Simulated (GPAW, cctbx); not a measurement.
# Ga4As3N: the scripts behind a bonding study

Short scripts, each with its output. The cell is our own: ordered zincblende alloy in the eight-atom cube, 1 of 4 As sites given to N.

## 1. Build the all-electron density and subtract free atoms

```text
cell
1.0
     5.473608130    0.000000000    0.000000000
     0.000000000    5.473608130    0.000000000
     0.000000000    0.000000000    5.473608130
As Ga N
3 4 1
Direct
0.000000000 0.500000000 0.500000000
0.500000000 0.000000000 0.500000000
0.500000000 0.500000000 0.000000000
0.222472600 0.222472600 0.222472600
0.222472600 0.777527400 0.777527400
0.777527400 0.222472600 0.777527400
0.777527400 0.777527400 0.222472600
0.000000000 0.000000000 0.000000000
```

```python
import numpy as np
from ase.io import read
from ase.units import Bohr
from gpaw import GPAW, PW, FermiDirac
from gpaw.calculator import GPAW as OldGPAW
from gpaw.mpi import serial_comm, world
from scipy.special import erfc
from scipy.spatial import cKDTree

atoms = read("cell.vasp")
atoms.calc = GPAW(mode=PW(600), xc="PBE", kpts={"size": (4, 4, 4), "gamma": True},
                 occupations=FermiDirac(0.02), maxiter=160, symmetry={"tolerance": 1e-5}, txt="scf.txt")
atoms.get_potential_energy()
rho = atoms.calc.get_all_electron_density(gridrefinement=2)
moments = atoms.get_magnetic_moments() if atoms.calc.get_number_of_spins() == 2 else np.zeros(len(atoms))
total = atoms.get_magnetic_moment() if moments.any() else 0.0
if world.rank == 0:
    free = OldGPAW(mode=PW(600), xc="PBE", txt=None, communicator=serial_comm)
    neutral = atoms.copy()
    neutral.set_initial_magnetic_moments(None)
    free.initialize(neutral)
    free.set_positions(neutral)
    drho = rho - free.get_all_electron_density(gridrefinement=2)
    # GPAW starts from confined atoms: exchange their smooth part for that of the datasets' free atoms
    h = np.stack(np.meshgrid(*[np.fft.fftfreq(n, 1 / n) for n in drho.shape], indexing="ij"), -1)
    gabs = np.linalg.norm(h @ atoms.cell.reciprocal(), axis=-1)
    tails = np.fft.fftn(free.get_pseudo_density(gridrefinement=2))
    g, form, v0 = np.linspace(0, gabs.max(), 1500), {}, 0
    for e in set(atoms.symbols):
        idx = atoms.symbols.search(e)
        d = free.setups[idx[0]].data
        r, w = d.rgd.r_g * Bohr, d.rgd.r_g**2 * d.rgd.dr_g
        j0 = np.sinc(2 * g[:, None] * r)
        smooth = sum(f * p**2 for f, p in zip(d.f_j, d.phit_jg)) + np.sqrt(4 * np.pi) * d.nct_g
        full = sum(f * p**2 for f, p in zip(d.f_j, d.phi_jg)) + np.sqrt(4 * np.pi) * d.nc_g
        phase = sum(np.exp(-2j * np.pi * h @ s) for s in atoms.get_scaled_positions()[idx])
        tails -= np.interp(gabs, g, j0 @ (smooth * w)) * phase * drho.size / atoms.get_volume()
        form[e] = j0 @ (full * w)
        v0 += 2 * np.pi / 3 * 14.3996 * (full * w * r**2).sum() * len(idx)  # V A^3
    tails *= 0.5 * erfc((gabs - 1.8) / 0.25)  # the tails differ at long wavelengths alone
    drho += np.fft.ifftn(tails).real  # crystal minus superposed spherical free atoms
    np.save("drho.npy", drho)
    dv = atoms.get_volume() / drho.size
    print("grid", drho.shape, " electrons %.3f" % (rho.sum() * dv), " moved by bonding %.3f e" % (abs(drho).sum() * dv / 2))
    pts = np.indices(drho.shape).reshape(3, -1).T / drho.shape @ atoms.cell
    shifts = (np.indices((3, 3, 3)).reshape(3, -1).T - 1) @ atoms.cell
    images = (atoms.positions[None] + shifts[:, None]).reshape(-1, 3)
    dist, idx = cKDTree(images).query(pts, k=4)
    out = drho.ravel()[dist[:, 0] > 0.5]
    print("deformation density beyond 0.5 A of the nuclei: max %.3f, min %.3f e/A^3" % (out.max(), out.min()))
    tie = dist < dist[:, :1] + 1e-4
    q = -np.bincount((idx % len(atoms))[tie], (drho.ravel()[:, None] / tie.sum(1, keepdims=True) * tie)[tie], len(atoms)) * dv
    print("atom        x       y       z   Voronoi charge  moment")
    for a, s, c, m in zip(atoms, atoms.get_scaled_positions(), q, moments):
        print("%-2s%-3d %7.4f %7.4f %7.4f %10.3f %10.2f" % (a.symbol, a.index + 1, *s, c, m))
    np.savez("free.npz", g=g, **form)
    print("mean inner potential of superposed free atoms %.3f V" % (v0 / atoms.get_volume()))
    print("total magnetic moment %.3f muB" % total)
```

```console
$ OMP_NUM_THREADS=1 mpirun -n 4 gpaw python run.py > gpaw.log
```

```text
grid (64, 64, 64)  electrons 230.000  moved by bonding 1.899 e
deformation density beyond 0.5 A of the nuclei: max 0.174, min -0.070 e/A^3
atom        x       y       z   Voronoi charge  moment
As1    0.0000  0.5000  0.5000     -0.162       0.00
As2    0.5000  0.0000  0.5000     -0.162       0.00
As3    0.5000  0.5000  0.0000     -0.162       0.00
Ga4    0.2225  0.2225  0.2225      0.219       0.00
Ga5    0.2225  0.7775  0.7775      0.219       0.00
Ga6    0.7775  0.2225  0.7775      0.219       0.00
Ga7    0.7775  0.7775  0.2225      0.219       0.00
N 8    0.0000  0.0000  0.0000     -0.393       0.00
mean inner potential of superposed free atoms 15.404 V
total magnetic moment 0.000 muB
```

Time: 11 s on 4 cores of Arm Neoverse V2 (shared host), peak memory 0.92 GiB.

## 2. Fourier-transform the difference

```python
from cctbx import adptbx, crystal, miller, xray
from cctbx.eltbx import tiny_pse
import numpy as np

cs = crystal.symmetry(unit_cell=(5.4736, 5.4736, 5.4736, 90, 90, 90), space_group_symbol='Hall: P -4 2 3')  # P-43m
atoms = [  # label, site, U (iso, or U11 U22 U33 U12 U13 U23 in A^2), occupancy
    ("As1", (0, 0.5, 0.5), 0.0000, 1),
    ("Ga1", (0.22247, 0.22247, 0.22247), 0.0000, 1),
    ("N1", (0, 0, 0), 0.0000, 1),
]
xs = xray.structure(crystal_symmetry=cs)
for label, site, u, occ in atoms:
    u = adptbx.u_cif_as_u_star(cs.unit_cell(), u) if isinstance(u, tuple) else u
    xs.add_scatterer(xray.scatterer(label, site=site, u=u, occupancy=occ))
xs.scattering_type_registry(table="wk1995")
drho = np.load("drho.npy")
T = np.array([[1, 0, 0], [0, 1, 0], [0, 0, 1]])  # conventional axes in terms of the primitive ones
dF = np.fft.ifftn(drho) * 163.99141  # electrons a conventional cell, indexed by primitive hkl
ms = miller.build_set(cs, anomalous_flag=False, d_min=0.9).sort("resolution")
iam = ms.structure_factors_from_scatterers(xs, algorithm="direct").f_calc()
p1 = xs.expand_to_p1()
z = np.array([tiny_pse.table(sc.scattering_type).atomic_number() for sc in p1.scatterers()])
x = np.array(p1.sites_frac())
free = np.load("free.npz")
print("static structure factors of the conventional cell: F in electrons, V (Mott-Bethe) in volts")
print("   h  k  l      d  |F| table  |F| free   |F| DFT   change   |V| free  |V| DFT  change %")
for h, d, table in list(zip(ms.indices(), ms.d_spacings().data(), iam.data()))[:26]:
    df = dF[tuple(np.rint(np.linalg.solve(T, h)).astype(int))]
    phase = np.exp(2j * np.pi * x @ h)
    f = sum(np.interp(1 / d, free["g"], free[sc.scattering_type]) * p for sc, p in zip(p1.scatterers(), phase))
    fz = (z * phase).sum()
    c = 14.3996 * d * d / (np.pi * cs.unit_cell().volume())
    v0, v1 = abs(fz - f) * c, abs(fz - f - df) * c
    print("%4d%3d%3d %7.4f %9.3f %9.3f %9.3f %8.3f %9.3f %8.3f %8s" % (h + (d, abs(table), abs(f), abs(f + df), abs(f + df) - abs(f), v0, v1, "%.1f" % (100 * (v1 / v0 - 1)) if v0 > 0.02 else "-")))
```

```console
$ python run.py
```

```text
static structure factors of the conventional cell: F in electrons, V (Mott-Bethe) in volts
   h  k  l      d  |F| table  |F| free   |F| DFT   change   |V| free  |V| DFT  change %
   0  1  0  5.4736     4.567     4.584     4.629    0.045     0.062    0.024    -61.0
   0  1  1  3.8704    20.218    20.258    20.151   -0.107     0.866    0.911      5.2
   1  1  1  3.1602   135.147   135.225   135.866    0.641     6.766    6.581     -2.7
   0  2  0  2.7368    10.562    10.509     9.983   -0.525     0.030    0.140    362.7
   0  2  1  2.4479    37.616    37.625    37.339   -0.286     1.416    1.463      3.4
   1  2  1  2.2346    39.662    39.602    39.285   -0.317     1.502    1.544      2.8
   0  2  2  1.9352   157.109   156.679   156.473   -0.205     6.182    6.204      0.3
   1  2  2  1.8245    12.006    11.979    11.810   -0.169     0.373    0.387      3.8
   0  3  0  1.8245    64.445    64.199    64.002   -0.197     2.168    2.186      0.8
   0  3  1  1.7309    27.221    27.135    27.037   -0.098     0.791    0.800      1.0
   1  3  1  1.6504   100.407   100.034    99.676   -0.358     3.619    3.647      0.8
   2  2  2  1.5801     3.267     3.253     3.921    0.668     0.214    0.207     -3.3
   0  3  2  1.5181    19.406    19.277    19.321    0.044     0.810    0.807     -0.4
   1  3  2  1.4629    26.312    26.197    26.270    0.073     0.798    0.793     -0.5
   0  4  0  1.3684   124.416   123.982   123.843   -0.139     4.056    4.063      0.2
   2  3  2  1.3275    51.751    51.546    51.679    0.133     1.469    1.463     -0.4
   0  4  1  1.3275     7.778     7.759     7.762    0.003     0.089    0.089     -0.2
   0  3  3  1.2901     0.748     0.735     0.762    0.027     0.175    0.174     -0.7
   1  4  1  1.2901    48.847    48.653    48.740    0.087     1.471    1.467     -0.3
   1  3  3  1.2557    84.643    84.387    84.563    0.176     2.646    2.639     -0.3
   0  4  2  1.2239     8.587     8.635     8.512   -0.123     0.316    0.321      1.6
   1  4  2  1.1944    29.826    29.724    29.776    0.053     0.777    0.775     -0.3
   2  3  3  1.1670    37.310    37.185    37.282    0.096     0.992    0.988     -0.4
   2  4  2  1.1173   103.353   103.089   103.207    0.118     3.058    3.054     -0.1
   0  4  3  1.0947    41.375    41.245    41.346    0.101     1.076    1.072     -0.3
   0  5  0  1.0947    34.477    34.387    34.427    0.041     1.138    1.137     -0.1
```

Time: 0.36 s on 1 core of Arm Neoverse V2 (shared host), peak memory 0.08 GiB.

[Outputs are excerpts: Python notices, other lines and further rows are left out; steps that failed or that the build refused (PBEsol, TPSS) are not shown.]

[Logs are printed without paths, hosts, clocks, repeated set-up lines and the standing remarks that a program may print on its own settings, such as how far it seeks lower states.]
